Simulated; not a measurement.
## One crystal, many levels of theory: InSe/InSe (GaSe type bilayer)

Wanted: a ladder of band gaps for InSe/InSe (GaSe type bilayer), from density functionals to G0W0.

Main program and level: unnamed code; density functionals, hybrids and G0W0, plane waves, PAW.

Report form: the programs' logs are mostly left out.

**1. The starting structure**

The cell holds 8 atoms: 4 In and 4 Se. Cell: a = 3.957 Å, b = 3.957 Å, c = 50.100 Å, α = 90.0°, β = 90.0°, γ = 120.0°. It derives from In1Se1. Regions: layer 1 (InSe), 4 atoms (2 In and 2 Se); layer 2 (InSe), 4 atoms (2 In and 2 Se). Vacuum lies along c.

The structure was relaxed with PBEsol-D3(BJ). In the band run's own cell and settings the largest force is 0.06 eV/Å. The runs that relaxed it are not among those shown. The Coulomb interaction is cut off across the vacuum.

The logs state that the PAW files were generated under PBE.

**2. PBEsol on the 6×6×1 mesh**

Levels along a band path and on the mesh show where this functional puts the band edges.

This step: DFT, PBEsol, plane waves, PAW; PAW set soft_1.

Contents of input.yaml:

```yaml
crystal:
  lattice:
    - [3.9571502013, 0.0, 0.0]
    - [-1.9785751006, 3.4269926009, 0.0]
    - [0.0, 0.0, 50.1]
  atoms:
    - { symbol: In, position: [0.3333333333, 0.6666666667, 0.446724869] }
    - { symbol: In, position: [0.3333333333, 0.6666666667, 0.3917908252] }
    - { symbol: Se, position: [0.6666666667, 0.3333333333, 0.472484368] }
    - { symbol: Se, position: [0.6666666667, 0.3333333333, 0.3659191446] }
    - { symbol: In, position: [0.6666666667, 0.3333333333, 0.6082105793] }
    - { symbol: In, position: [0.6666666667, 0.3333333333, 0.553272518] }
    - { symbol: Se, position: [0.0, 0.0, 0.6340808554] }
    - { symbol: Se, position: [0.0, 0.0, 0.5274798219] }
  periodic: [true, true, false]
kpoints:
  mp_grid: { grid: [6, 6, 1] }
  band_path:
    path:
      - [0, 0, 0]
      - [0.5, 0, 0]
      - [0.3333333333333, 0.3333333333333, 0]
      - [0, 0, 0]
    npoints: 10
hamiltonian:
  xc: pbesol
  pseudopotentials: { kind: paw, paw: { folder: soft_1 }, xc_functional: pbe }
scf:
  occupations: { method: fermi_dirac, width: 0.02 }
  n_extra_bands: 6
output:
  eigenvalues: true
  forces: true
  stress: true
  write_density: true
  write_potential: true
  elf: true
  volumetric_format: npy
```

Started as:

```bash
> dft run input.yaml --threads 2 --pin off --max-ram 92160MiB --backend cuda --events-out ev --progress --plain --runs-dir out --devices 1 --max-vram 13GiB
```

The job ended after 13 s (1 × NVIDIA H100 80GB HBM3 (shared by 6 runs) with 2 threads of AMD EPYC 7R13 (Zen 3), shared host; peak memory 1.3 GiB; 13 s of CPU time).

This step gave:

```yaml
filled_bands: 58
gap: 1.125 eV
valence_top_at: k = (0.067, 0.067, 0.000)
conduction_bottom_at: Γ
least_direct_gap: 1.231 eV
cell_height: 50.10 Å
thickness_between_outer_atoms: 13.43 Å
ionisation_potential_top_face: 5.586 eV
electron_affinity_top_face: 4.461 eV
```

Over mesh and path the gap is 1.125 eV, from k = (0.067, 0.067, 0.000) to k = Γ. The least direct gap found is 1.231 eV, at k = Γ. On the 6×6×1 mesh alone the same run gives 1.175 eV, so that mesh misses an edge of PBEsol: 1.175 − 1.125 = +0.050 eV.

**3. PBEsol+SOC on the 6×6×1 mesh**

This run has two-component orbitals with spin-orbit coupling.

This step: DFT, PBEsol with spin-orbit coupling, plane waves, PAW; PAW set soft_1.

Edit input.yaml of step 2 so:

```diff
@@ -19,13 +19,16 @@
     path:
-      - [0, 0, 0]
-      - [0.5, 0, 0]
-      - [0.3333333333333, 0.3333333333333, 0]
-      - [0, 0, 0]
-    npoints: 10
+      - [0.0, 0.0, 0.0]
+      - [0.5, 0.0, 0.0]
+      - [0.3333333333, 0.3333333333, 0.0]
+      - [0.0666666667, 0.0666666667, 0.0]
+    npoints: 1
 hamiltonian:
   xc: pbesol
-  pseudopotentials: { kind: paw, paw: { folder: soft_1 }, xc_functional: pbe }
+  pseudopotentials: { kind: paw_fr, paw: { folder: soft_1 }, xc_functional: pbe }
 scf:
   occupations: { method: fermi_dirac, width: 0.02 }
-  n_extra_bands: 6
+  n_extra_bands: 12
+magnetization:
+  noncollinear: true
+  spin_orbit: true
 output:
@@ -34,5 +37 @@
   stress: true
-  write_density: true
-  write_potential: true
-  elf: true
-  volumetric_format: npy
```

Wall time 12 s (1 × NVIDIA H100 80GB HBM3 (shared by 6 runs) with 2 threads); peak memory 1.4 GiB.

This step gave:

| Property | Result |
| --- | --- |
| gap | 1.105 eV |
| valence top at | k = (0.067, 0.067, 0.000) |
| conduction bottom at | Γ |
| least direct gap | 1.192 eV |
| cell height | 50.10 Å |
| thickness between outer atoms | 13.43 Å |
| ionisation potential (top face) | 5.557 eV |
| electron affinity (top face) | 4.452 eV |

Over mesh and listed points the gap is 1.105 eV, from k = (0.067, 0.067, 0.000) to k = Γ. The least direct gap found is 1.192 eV, at k = Γ. On the 6×6×1 mesh alone the same run gives 1.160 eV, so that mesh misses an edge of PBEsol+SOC: 1.160 − 1.105 = +0.055 eV. PBEsol+SOC against PBEsol: 1.105 − 1.125 = −0.020 eV, with the same mesh, set of files (read in its fully relativistic form for the spin-orbit run) and cutoff, and both edges at the same k points. The spin-orbit run sees mesh and listed points alone, so its gap is an upper bound: the coupling can move an edge off these points, the more so as this crystal has no centre of inversion, and the change over the zone, its sign included where it is small, is not known.

**4. HSE06 on the 6×6×1 mesh**

HSE06 mixes in a quarter of exact exchange at short range.

This step: DFT, HSE06, plane waves, PAW; PAW set soft_1.

Edit input.yaml of step 3 so:

```diff
@@ -25,13 +25,8 @@
 hamiltonian:
-  xc: pbesol
-  pseudopotentials: { kind: paw_fr, paw: { folder: soft_1 }, xc_functional: pbe }
+  xc: hse06
+  pseudopotentials: { kind: paw, paw: { folder: soft_1 } }
 scf:
-  occupations: { method: fermi_dirac, width: 0.02 }
-  n_extra_bands: 12
-magnetization:
-  noncollinear: true
-  spin_orbit: true
+  occupations: { method: fixed }
+  n_extra_bands: 6
 output:
   eigenvalues: true
-  forces: true
-  stress: true
```

It took 1.8 min on 1 × NVIDIA H100 80GB HBM3 (shared by 6 runs) with 2 threads; peak memory 2.5 GiB; 2.2 min of CPU time.

Numbers from this step:

```
gap                             : 1.960 eV
valence top at                  : k = (0.067, 0.067, 0.000)
conduction bottom at            : Γ
least direct gap                : 2.028 eV
ionisation potential (top face) : 6.067 eV
electron affinity (top face)    : 4.106 eV
exact-exchange fraction         : 0.25
```

Over mesh and listed points the gap is 1.960 eV, from k = (0.067, 0.067, 0.000) to k = Γ. The least direct gap found is 2.028 eV, at k = Γ. On the 6×6×1 mesh alone the same run gives 2.024 eV, so that mesh misses an edge of HSE06: 2.024 − 1.960 = +0.064 eV. HSE06 against PBEsol: 1.960 − 1.125 = +0.835 eV, with the same mesh, files and cutoff, and both edges at the same k points.

**5. G0W0@PBEsol, 6×6×1 mesh, 1103 empty bands, screening to 80 eV, PAW set soft_1 files**

G0W0 replaces the xc potential by a self-energy built once from the orbitals of the start. Levels are corrected in the window of bands that the input names, at points of the mesh.

This step: G0W0 on PBEsol, plane waves, PAW; PAW set soft_1.

Edit input.yaml of step 4 so:

```diff
@@ -17,16 +17,13 @@
   mp_grid: { grid: [6, 6, 1] }
-  band_path:
-    path:
-      - [0.0, 0.0, 0.0]
-      - [0.5, 0.0, 0.0]
-      - [0.3333333333, 0.3333333333, 0.0]
-      - [0.0666666667, 0.0666666667, 0.0]
-    npoints: 1
 hamiltonian:
-  xc: hse06
-  pseudopotentials: { kind: paw, paw: { folder: soft_1 } }
+  xc: pbesol
+  pseudopotentials: { kind: paw, paw: { folder: soft_1 }, xc_functional: pbe }
 scf:
   occupations: { method: fixed }
-  n_extra_bands: 6
-output:
-  eigenvalues: true
+  convergence: { dr2_threshold: 1.0e-10 }
+gw:
+  n_empty_bands: 1103
+  ecut_chi: 80.0
+  qp_bands: [v2, c2]
+  qp_kpoints: band_edges
+  screening: { model: contour_deformation }
```

Run time: 2.2 min. Hardware: 1 × NVIDIA H100 80GB HBM3 (shared by 6 runs) with 2 threads; peak memory 4.8 GiB; 3.2 min of CPU time.

Numbers from this step:

```yaml
bands_summed: 1161
plane_waves_in_the_screening_matrix: 1051
g0w0_gap_over_the_corrected_points: 2.086 eV
k_of_the_valence_top: 0, 0, 0
k_of_the_conduction_bottom: 0, 0, 0
starting_gap_on_the_mesh: 1.175 eV
z_at_the_valence_top: 0.7532
z_at_the_conduction_bottom: 0.7771
least_direct_g0w0_gap_over_the_corrected_points: 2.086 eV
```

Over 6 of 7 irreducible mesh points the G0W0 gap is 2.086 eV, direct, at k = Γ. The PBEsol gap of this run on the mesh is 1.175 eV. Other states bound it: the two that bound the G0W0 gap lie 1.231 eV apart in PBEsol, so state for state the correction is 2.086 − 1.231 = +0.855 eV, while gap against gap it is 2.086 − 1.175 = +0.911 eV. The program's warnings for this run: eigensolver not converged.

**6. The ladder**

Each gap is the least one over the points named; times are wall times on shared hosts, not benchmarks. A G0W0 time includes the run's own self-consistent start. Runs with listed points see these and the mesh alone, so an edge that moves elsewhere is missed. Rows marked * are further runs, not shown as steps, whose inputs differ from the G0W0 step on the same start in the columns given; solver thresholds can differ too.

```csv
level,mesh,"files, cutoff","bands summed, screening",points,gap (eV),valence top,conduction bottom,least direct gap (eV),time
PBEsol,6×6×1,"soft_1 PAW, 420 eV",-,mesh and path,1.125,"(0.067, 0.067, 0.000)",Γ,1.231,13 s
PBEsol+SOC,6×6×1,"soft_1 PAW, 420 eV",-,mesh and listed points,1.105,"(0.067, 0.067, 0.000)",Γ,1.192,12 s
HSE06,6×6×1,"soft_1 PAW, 420 eV",-,mesh and listed points,1.960,"(0.067, 0.067, 0.000)",Γ,2.028,1.8 min
G0W0@PBEsol*,6×6×1,"soft_1 PAW, 420 eV","508, 44 eV",6 of 7 irreducible mesh points,2.051,"(0.000, 0.167, 0.000)",Γ,2.069,75 s
G0W0@PBEsol,6×6×1,"soft_1 PAW, 420 eV","1161, 80 eV",6 of 7 irreducible mesh points,2.086,Γ,Γ,2.086,2.2 min
```

**7. Summary of results**

```json
{"PBEsol, over mesh and path": "1.125 eV", "PBEsol+SOC, over mesh and listed points": "1.105 eV", "HSE06, over mesh and listed points": "1.960 eV", "G0W0@PBEsol (1161 bands, 6×6×1), over 6 of 7 irreducible mesh points": "2.086 eV", "known limits": "finite bands, screening cutoff and k mesh; no spin-orbit coupling in G0W0; d shells not analysed"}
```

**Reading.** The rows run from 1.105 eV (PBEsol+SOC) to 2.086 eV (G0W0@PBEsol (1161 bands, 6×6×1)). They differ in bands and screening cutoff of G0W0 and the points over which the gap was sought as well as in level, so only pairs that share these are like for like. PBEsol+SOC against PBEsol: 1.105 − 1.125 = −0.020 eV, with the same mesh, set of files (read in its fully relativistic form for the spin-orbit run) and cutoff, and both edges at the same k points. The spin-orbit run sees mesh and listed points alone, so its gap is an upper bound: the coupling can move an edge off these points, the more so as this crystal has no centre of inversion, and the change over the zone, its sign included where it is small, is not known. HSE06 against PBEsol: 1.960 − 1.125 = +0.835 eV, with the same mesh, files and cutoff, and both edges at the same k points. G0W0@PBEsol (1161 bands, 6×6×1) moves the gap of its own start on the mesh by 2.086 − 1.175 = +0.911 eV, with other states at the edges (they lie 1.231 eV apart at the start). Over mesh and path, PBEsol puts the valence top at k = (0.067, 0.067, 0.000), where no G0W0 correction was computed. The G0W0 gap over the whole zone is therefore not known from this run; at its settings it can only be equal to or under the 2.086 eV found, and no correction is carried over from another point. For the start itself the gap is 1.125 eV over mesh and path and 1.175 eV on the mesh of the G0W0 run. What spin-orbit coupling does to the G0W0 levels was not computed, so no sum with the G0W0 gap is formed. For G0W0@PBEsol: from 508 bands and 44 eV to 1161 bands and 80 eV the gap moves by 2.086 − 2.051 = +0.035 eV; bands and screening cutoff rise together, so their parts are not told apart. The states that bound the gap change along the series, so no limit is drawn and it is not known. For G0W0@PBEsol (1161 bands, 6×6×1): the program's warnings for this run: eigensolver not converged. The G0W0 runs are scalar-relativistic. One-shot GW is known to converge slowly in bands for compounds with shallow d shells. The cell holds In; the filling of the d shell and its place against the gap were not analysed here. No pair of G0W0 runs that differ in the mesh alone is shown (6×6×1 is a supercell whose nearest images lie 24 Å apart), so the error from the mesh is not known here. G0W0 is shown with one set of atomic data (soft_1 PAW), so the error from the files is not known here.

[Paths, hosts, dates, memory and timing lines, banners, echoed tables and standing remarks are left out of the program output.]

[Logs are printed without paths, hosts, clocks, repeated set-up lines and the standing remarks that a program may print on its own settings, such as how far it seeks lower states.]

[Runs of the session that timed out or met a known fault of the program may be left out.]

[Cells called generated may have been cut or substituted from an entry of the Crystallography Open Database or the Materials Project.]

[Hosts, paths, dates, database ids (printed as entryN), source tags and the programs' standing remarks are cut or masked in the printed files.]
